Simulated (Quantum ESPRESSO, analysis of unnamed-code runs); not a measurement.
Computed results, one entry a study. Some values are withheld and marked by numbers in brackets.

### BN (P6_3mc):H_i (+1), modes by finite differences (Quantum ESPRESSO)

The cell holds 129 atoms: 64 B, 64 N and 1 H. Cell: a = 12.177 Å, b = 12.177 Å, c = 9.828 Å, α = 126.2°, β = 126.2°, γ = 92.6°. It derives from BN. Nearest the centre at fractional (0.476, 0.255, 0.335): H129 at 0.49 Å, N94 at 1.07 Å, B4 at 1.64 Å, B24 at 1.65 Å, N15 at 1.80 Å, N77 at 1.83 Å, B82 at 1.88 Å, N89 at 2.16 Å. The cell carries charge +1.

| Item | Value |
| --- | --- |
| method | Quantum ESPRESSO plane-wave DFT, PBEsol, GBRV 1.5 PBEsol potentials; relaxation of all atoms of a defect supercell at fixed charge in a uniform background (and 2 further levels or steps) |
| program | Quantum ESPRESSO 7.5 and analysis of the unnamed code runs 0.2.0 |
| settings of one run | cutoff 612.256 eV, 264 bands, valence N: 5.0, B: 3.0, H: 1.0 e, potential kinds N: us, B: us, H: us |
| cost | 25 runs, 56 min in all on 4 MPI ranks of Arm Neoverse V1, shared host (the runs of this entry) |
| notes | The cell carries charge +1 in a uniform background. Limits: harmonic modes at zero temperature, one cell at the zone centre, and PBEsol’s own bond lengths, which move frequencies by a few per cent; hydrogen in a bridge or a short hydrogen bond is strongly anharmonic, and modes on the outer displaced atoms depend on the cut. |
| atoms displaced | 4 |
| highest modes | [1] |
| highest mode lies on | H129, share 0.94 |

**Question.** What are the withheld values?

[1] highest modes (H_i (antibonding, by N)): 3237, 1567, 1089, 1056 cm⁻¹. The highest mode lies at 3237 cm⁻¹, with a share of 0.94 on H129.

[Hosts, paths, dates, database ids (printed as entryN), source tags and the programs' standing remarks are cut or masked in the printed files.]
